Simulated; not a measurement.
# CoFe/ZnS/CoFe: conductance against the thickness of the layer, part 5 of 9

Wanted: T(E), the conductance and its decay constant for CoFe/ZnS/CoFe. Both electrodes are CoFe B2(001) sqrt2 x sqrt2; the barrier is ZnS zinc blende(001) (Zn and S faces). In the first transport cell, after relaxation, the nearest pair of electrode and barrier is Co–Zn at 2.52 Å, at a slant, at the lower face and Co–S at 2.34 Å, at a slant, at the upper one. All share a net of side 4.016 Å, which strains the lower electrode by +0.0 % and the barrier by +4.2 %, against typed lattice constants near PBE's. The first steps treat the bulk electrodes alone.

PBE DFT, plane waves, PAW files (the session's first sound run).

So far. Step 5 (Conductance, atomic planes in the barrier 4, gap …): G = 6.0e13 S/m² (1/G = 0.0168 Ω µm²). The largest error estimate is 54 %, from the leads' potential steps. In the worse lead the potential repeats within 62 meV, which the program flags as too much for a lead, so G carries that doubt. By hand, Landauer's formula with T at one energy: G = (e²/h) ΣT / A = 3.874e-5 S × 0.239 / 16.13 Å² = 5.7e13 S/m², with T summed over both spins.

The structure was built from a prototype and need not be the compound's stable phase.

## 7. Conductance, 58 atoms

Level of this step: PBE DFT, plane waves, PAW files; ballistic transmission by layer matching between semi-infinite leads.

System of this step: CoFe/ZnS/CoFe. The cell holds 58 atoms: 28 Co, 24 Fe, 3 Zn and 3 S. Cell: a = 4.016 Å, b = 4.016 Å, c = 57.430 Å, α = 90.0°, β = 90.0°, γ = 90.0°. Regions: left electrode, 26 atoms (14 Co and 12 Fe); barrier, 6 atoms (3 Zn and 3 S); right electrode, 26 atoms (14 Co and 12 Fe). Vacuum lies along c.

Barrier layers are added or taken out in the middle, and the relaxed faces stay.

Input file input.yaml:

```yaml
crystal:
  lattice:
    - [4.016, 0.0, 0.0]
    - [0.0, 4.016, 0.0]
    - [0.0, 0.0, 57.4301814162]
  atoms:
    - { symbol: Co, position: [0.0, 0.0, 0.1218871302], spin: 1.7 }
    - { symbol: Co, position: [0.5, 0.5, 0.1218871302], spin: 1.7 }
    - { symbol: Fe, position: [0.5, 0.0, 0.1466947942], spin: 2.4 }
    - { symbol: Fe, position: [0.0, 0.5, 0.1466947942], spin: 2.4 }
    - { symbol: Co, position: [0.0, 0.0, 0.1715024581], spin: 1.7 }
    - { symbol: Co, position: [0.5, 0.5, 0.1715024581], spin: 1.7 }
    - { symbol: Fe, position: [0.5, 0.0, 0.196310122], spin: 2.4 }
    - { symbol: Fe, position: [0.0, 0.5, 0.196310122], spin: 2.4 }
    - { symbol: Co, position: [0.0, 0.0, 0.221117786], spin: 1.7 }
    - { symbol: Co, position: [0.5, 0.5, 0.221117786], spin: 1.7 }
    - { symbol: Fe, position: [0.5, 0.0, 0.2459254499], spin: 2.4 }
    - { symbol: Fe, position: [0.0, 0.5, 0.2459254499], spin: 2.4 }
    - { symbol: Co, position: [0.0, 0.0, 0.2707331139], spin: 1.7 }
    - { symbol: Co, position: [0.5, 0.5, 0.2707331139], spin: 1.7 }
    - { symbol: Fe, position: [0.5, 0.0, 0.2955407778], spin: 2.4 }
    - { symbol: Fe, position: [0.0, 0.5, 0.2955407778], spin: 2.4 }
    - { symbol: Co, position: [0.0, 0.0, 0.3203484418], spin: 1.7 }
    - { symbol: Co, position: [0.5, 0.5, 0.3203484418], spin: 1.7 }
    - { symbol: Fe, position: [0.5, 0.0, 0.3451561057], spin: 2.4 }
    - { symbol: Fe, position: [0.0, 0.5, 0.3451561057], spin: 2.4 }
    - { symbol: Co, position: [0.0, 0.0, 0.3699637697], spin: 1.7 }
    - { symbol: Co, position: [0.5, 0.5, 0.3699637697], spin: 1.7 }
    - { symbol: Fe, position: [0.5, 0.0, 0.3947714336], spin: 2.4 }
    - { symbol: Fe, position: [0.0, 0.5, 0.3947714336], spin: 2.4 }
    - { symbol: Co, position: [0.0, 0.0, 0.4176751658], spin: 1.7 }
    - { symbol: Co, position: [0.5, 0.5, 0.4161951925], spin: 1.7 }
    - { symbol: Zn, position: [0.5, 0.0, 0.4442907021] }
    - { symbol: S, position: [0.0, 0.0, 0.4682906401] }
    - { symbol: Zn, position: [0.0, 0.5, 0.4903044116] }
    - { symbol: S, position: [0.5, 0.5, 0.5132691376] }
    - { symbol: Zn, position: [0.5, 0.0, 0.5349353652] }
    - { symbol: S, position: [0.0, 0.0, 0.5599476281] }
    - { symbol: Co, position: [0.5, 0.0, 0.5809696274], spin: 1.7 }
    - { symbol: Co, position: [0.0, 0.5, 0.5815089181], spin: 1.7 }
    - { symbol: Fe, position: [0.0, 0.0, 0.6052285664], spin: 2.4 }
    - { symbol: Fe, position: [0.5, 0.5, 0.6052285664], spin: 2.4 }
    - { symbol: Co, position: [0.5, 0.0, 0.6300362303], spin: 1.7 }
    - { symbol: Co, position: [0.0, 0.5, 0.6300362303], spin: 1.7 }
    - { symbol: Fe, position: [0.0, 0.0, 0.6548438943], spin: 2.4 }
    - { symbol: Fe, position: [0.5, 0.5, 0.6548438943], spin: 2.4 }
    - { symbol: Co, position: [0.5, 0.0, 0.6796515582], spin: 1.7 }
    - { symbol: Co, position: [0.0, 0.5, 0.6796515582], spin: 1.7 }
    - { symbol: Fe, position: [0.0, 0.0, 0.7044592222], spin: 2.4 }
    - { symbol: Fe, position: [0.5, 0.5, 0.7044592222], spin: 2.4 }
    - { symbol: Co, position: [0.5, 0.0, 0.7292668861], spin: 1.7 }
    - { symbol: Co, position: [0.0, 0.5, 0.7292668861], spin: 1.7 }
    - { symbol: Fe, position: [0.0, 0.0, 0.7540745501], spin: 2.4 }
    - { symbol: Fe, position: [0.5, 0.5, 0.7540745501], spin: 2.4 }
    - { symbol: Co, position: [0.5, 0.0, 0.778882214], spin: 1.7 }
    - { symbol: Co, position: [0.0, 0.5, 0.778882214], spin: 1.7 }
    - { symbol: Fe, position: [0.0, 0.0, 0.803689878], spin: 2.4 }
    - { symbol: Fe, position: [0.5, 0.5, 0.803689878], spin: 2.4 }
    - { symbol: Co, position: [0.5, 0.0, 0.8284975419], spin: 1.7 }
    - { symbol: Co, position: [0.0, 0.5, 0.8284975419], spin: 1.7 }
    - { symbol: Fe, position: [0.0, 0.0, 0.8533052058], spin: 2.4 }
    - { symbol: Fe, position: [0.5, 0.5, 0.8533052058], spin: 2.4 }
    - { symbol: Co, position: [0.5, 0.0, 0.8781128698], spin: 1.7 }
    - { symbol: Co, position: [0.0, 0.5, 0.8781128698], spin: 1.7 }
magnetization:
  spin_polarized: true
kpoints:
  mp_grid: { grid: [8, 8, 1] }
scf:
  occupations: { method: fermi_dirac, width: 0.1 }
  max_iter: 150
hamiltonian:
  xc: pbe
output:
  transmission:
    kmesh: [20, 20]
    e_range: [-0.26, 0.27]
    de: 0.0375
    leads: [[10, 14], [44, 48]]
```

Launch:

```
> dft run input.yaml --threads 8 --pin off --max-ram 40960MiB --backend cuda --events-out ev --progress --plain --runs-dir out
```

Numbers of over 12 decimals in the logs are rounded to 6 here.

Output:

```text
[...]
Crystal: 58 atoms, lattice volume = 926.249 Å³
Basis set: ecut = 420 eV, 18111 PW (Γ)
Bands: 612, of which v1, the nominal top of the filled ones, is band 457 counted from 1 (456 counted from 0)
Symmetry: 4 space group operations
[...]
k-points: 25 of 64
[...]
Starting moments: Σ|m| = 105.2 μB on 52 of 58 sites
[...]
SCF iter   1: F=—  HF=-263714.735370 eV  |F-HF|=—  |Δ(HF+E_count)|=         —  Δρ=9.33e-2 (↑2.76e-2 ↓9.33e-2)  dr2=2.18e2  dr2_m=2.66e1  M=117.079 μB ∫|m|=118.933 μB  β_m=0.30  ethr=3.10e-3  ⟨swp⟩=6.8  Hψ=124754  notcnv=0  defer=1660
[...]
SCF iter   6: F=—  HF=-263727.249929 eV  |F-HF|=—  |Δ(HF+E_count)|=   7.07e-2  Δρ=1.96e-3 (↑1.96e-3 ↓1.65e-3)  dr2=1.69e-1  dr2_m=1.57e-2  M=114.281 μB ∫|m|=121.192 μB  β_m=0.71  ethr=5.72e-5  ⟨swp⟩=2.1  Hψ=45527  notcnv=0  defer=3670
[...]
SCF iter  14: F=—  HF=-263727.319139 eV  |F-HF|=—  |Δ(HF+E_count)|=   9.01e-8  Δρ=4.16e-6 (↑4.16e-6 ↓3.50e-6)  dr2=4.69e-7  dr2_m=2.62e-8  M=114.074 μB ∫|m|=121.236 μB  β_m=0.53  ethr=8.61e-11  ⟨swp⟩=3.0  Hψ=63609  notcnv=0  defer=3670
[...]
SCF 1 converged in 16 iterations: F = -263727.319139 eV  dr2 = 2.59e-8
[...]
SCF converged after 16 iterations
[...]
--- Transmission ---
  basis      : 145 plane waves across, 47 finite elements along
  points     : 121, standing for a mesh of 20 x 20
  on the GPU : 121 up, 120 down of these points; the CPU solved the others: they were too small for the GPU, or it had no memory for them, could not solve them or had refused or failed an earlier call
[...]
filled         : 49.0 meV under the level at which it is neutral
    channels       : 2.187500e0 up, 1.502500e0 down
[...]
slowest decay  : 0.0186 /Å at (0.0500, 0.3000)
[...]
filled         : 50.1 meV under the level at which it is neutral
    channels       : 2.187500e0 up, 1.502500e0 down
[...]
slowest decay  : 0.0381 /Å at (0.0500, 0.3000)
  junction   : crystal 0 to crystal 1, 16.26 to 41.17 Å
    transmission   : 6.366028e-2 up, 2.053758e-2 down
[...]
resistance     : 5.0341e-2 Ω µm² beyond half of each lead's own
```

Elapsed: 4.5 min, on 1 × NVIDIA GB200 with 8 threads of Arm Neoverse V2, shared host; peak memory 3.1 GiB.

Numbers from this step:

```
free energy                                   : -263727.3191 eV
Fermi energy                                  : 11.82 eV
magnetization                                 : 114.1 μB
transmission at the Fermi level, spin up      : 0.06366
transmission at the Fermi level, spin down    : 0.02054
potential step in the lower lead              : 26.9 meV
ballistic conductance of the lower lead       : 8.89e14 S/m²
potential step in the upper lead              : 26.1 meV
ballistic conductance of the upper lead       : 8.86e14 S/m²
junction conductance                          : 1.94e13 S/m²
error estimates by source, in the log's order : 0.3, 0.5, 16.9, 24, 5 %
resistance-area product beyond the leads      : 0.05034 Ω um²
```

Each spin. Table of transmission, zone mean by energy, zero at the Fermi level:

```
energy (eV)  transmission, up  transmission, down
     -0.260            0.0609              4.4e-4
     -0.223            0.0609              4.8e-4
     -0.185            0.0588              3.8e-4
     -0.147            0.0594             0.00189
     -0.110            0.0591              0.0151
     -0.072            0.0598              0.0130
     -0.035            0.0624              0.0195
      0.003            0.0637              0.0205
      0.040            0.0651              0.0119
      0.077            0.0663             0.00511
      0.115            0.0678             0.00747
      0.152            0.0696             0.00526
      0.190            0.0719             0.00744
      0.228            0.0738             0.00489
      0.265            0.0772             0.00584
```

Each spin. The open channels, zone mean by energy, zero at the Fermi level:

```csv
energy (eV),"lower lead, up","upper lead, up","lower lead, down","upper lead, down"
-0.260,1.99,1.99,0.608,0.608
-0.223,1.99,1.99,0.627,0.632
-0.185,2.01,2.01,0.698,0.698
-0.147,2.06,2.06,0.868,0.868
-0.110,2.09,2.09,1.00,0.993
-0.072,2.12,2.12,1.08,1.08
-0.035,2.21,2.21,1.19,1.19
0.003,2.19,2.19,1.50,1.50
0.040,2.19,2.19,1.76,1.76
0.077,2.23,2.23,2.08,2.08
0.115,2.20,2.20,2.49,2.47
0.152,2.22,2.22,2.81,2.78
0.190,2.30,2.30,3.47,3.52
0.228,2.34,2.34,3.74,3.72
0.265,2.30,2.30,3.94,3.92
```

Transmission over k1 and k2. At 0.0025 eV from the Fermi level, spin up.

Ten even steps from '0' (0.000) to '9' (0.736):
```
00000000000000000000
00000000000000000000
00000000000000000000
00000000000000000000
00000000000000000000
00000000011100000000
00000000123210000000
00000012356532100000
00000124689864210000
00001235799975321000
00000124689864210000
00000012356532100000
00000000123210000000
00000000011100000000
00000000000000000000
00000000000000000000
00000000000000000000
00000000000000000000
00000000000000000000
00000000000000000000
```
Columns: k1 (b1) from -0.5 to 0.45; rows upwards: k2 (b2) from -0.5 to 0.45.

Transmission over k1 and k2. At 0.0025 eV from the Fermi level, spin dn; zeros and values more than six decades under the largest are shown at that floor.

log10 of the mean of each cell; the least values stand at a floor. Values, 12 rows by 16 columns:
```
-2.5 -2.9 -3.4 -3.5 -3.8 -4.3 -4.9 -6.3 -6.3 -6.3 -4.7 -4.3 -3.7 -3.5 -3.4 -2.8
-3.2 -3.2 -3.3 -3.4 -4.2 -5.8 -6.3 -6.3 -6.3 -6.3 -6.3 -5.7 -3.8 -3.4 -3.3 -3.2
-3.7 -3.7 -3.8 -4.3 -6.3 -5.0 -5.0 -5.2 -5.8 -5.3 -4.8 -5.3 -5.3 -4.2 -3.8 -3.7
-4.1 -4.7 -5.6 -6.3 -2.0 -1.5 -2.7 -1.0 -1.6 -1.1 -2.7 -1.4 -5.2 -6.3 -5.4 -4.6
-6.3 -6.3 -6.3 -6.3 -1.5 -1.3 -0.9 -0.8 -1.4 -0.8 -1.0 -1.5 -1.6 -6.3 -6.3 -6.3
-6.3 -6.3 -6.3 -6.3 -2.5 -1.2 -0.9 -0.4 -1.0 -0.5 -0.9 -1.4 -6.3 -6.3 -6.3 -6.3
-6.3 -6.3 -6.3 -6.3 -1.6 -1.0 -0.7 -0.6 -1.3 -0.6 -0.7 -1.2 -1.7 -6.3 -6.3 -6.3
-4.6 -5.1 -6.1 -6.3 -1.9 -1.8 -1.7 -0.7 -1.4 -0.8 -1.8 -1.7 -2.0 -6.3 -5.9 -5.0
-4.0 -4.1 -4.4 -5.5 -2.2 -1.7 -3.2 -3.5 -3.9 -3.6 -3.0 -1.6 -6.3 -5.2 -4.3 -4.1
-3.4 -3.3 -3.4 -3.5 -4.9 -6.3 -6.3 -6.3 -6.3 -6.3 -6.3 -6.3 -4.2 -3.5 -3.4 -3.3
-2.8 -3.1 -3.3 -3.4 -3.8 -4.7 -5.4 -6.3 -6.3 -6.3 -5.2 -4.6 -3.6 -3.4 -3.3 -3.0
-2.5 -2.7 -3.5 -3.7 -3.9 -3.9 -5.1 -6.3 -6.3 -6.3 -4.9 -3.8 -3.9 -3.7 -3.5 -2.6
```
Columns: k1 (b1) from -0.5 to 0.45; rows upwards: k2 (b2) from -0.5 to 0.45.

G = 1.9e13 S/m² (1/G = 0.0516 Ω µm²), 0.32 times the step before of this kind. The largest error estimate is 24 %, from the leads' potential steps. In the worse lead the potential repeats within 27 meV, which the program flags as too much for a lead, so G carries that doubt.

[end of part 5 of 9]

[Logs are printed without paths, hosts, clocks, repeated set-up lines and the standing remarks that a program may print on its own settings, such as how far it seeks lower states.]

[Hosts, paths, dates, database ids (printed as entryN), source tags and the programs' standing remarks are cut or masked in the printed files.]
